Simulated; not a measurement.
# Calculated records

**AlN (P6_3mc):V_N (0), core-level shifts**

The cell holds 95 atoms: 48 Al and 47 N. Cell: a = 10.700 Å, b = 10.700 Å, c = 9.887 Å, α = 90.0°, β = 90.0°, γ = 120.0°. It derives from AlN (space group P6_3mc). Nearest the centre at fractional (0.500, 0.667, 0.441): Al76 at 1.83 Å, Al30 at 1.85 Å, Al77 at 1.85 Å, Al73 at 1.90 Å, N90 at 2.97 Å, N33 at 3.01 Å, N80 at 3.01 Å, N35 at 3.02 Å.

| Item | Value |
| --- | --- |
| method | plane-wave PAW DFT, LDA; core-level binding energies by total-energy differences with a full core hole, atom by atom |
| program | unnamed code |
| settings | cutoff 420 eV, 1×1×1 k-mesh, smearing width 0.01 eV, host energy dense -444.929 eV/atom, host miss at planned k 0.00444621 eV/atom, planned k 1x1x1 Gamma-centred, labelled N_a: 22, Al_b: 62, Al_c: 75, Al_d: 72, N_e: 89, Al_f: 83, N_g: 35, PAW set soft 2, cell from the host's, relaxed in a run of its own |
| cost | 1 run, 3.3 min in all on 4 threads of Arm Neoverse V1, shared host (the runs of this entry) |
| notes | In doubt: the core-hole state may not be the lowest, which bears on core levels. The run is spin-polarised, with a total moment of 1.00 μB a cell (absolute 1.05). One k-point samples the zone, so gaps and level spacings can miss the band edges. Keep in mind: sampling at the zone centre alone can move energies of charged and open-shell states by tenths of an eV or more in cells of this size; LDA makes the gap too small and tends to spread out bound carriers. |
| shift of Al 2p on Al73, 1.9 Å from the centre | -0.23 eV |
| shift of Al 2p on Al76, 1.8 Å from the centre | -0.20 eV |
| shift of N 1s on N36, 3.1 Å from the centre | -0.13 eV |
| shift of Al 2p on Al84, 3.0 Å from the centre | -0.06 eV |

The largest shift is -0.23 eV, on Al73: a lower binding energy, as for an atom that has gained charge or whose hole is screened by the defect's electrons. Total-energy differences hold the final-state screening. The far atom is only some ångströms off, so it stands for the bulk roughly; holes see their images.

[Hosts, paths, dates, database ids (printed as entryN), source tags and the programs' standing remarks are cut or masked in the printed files.]
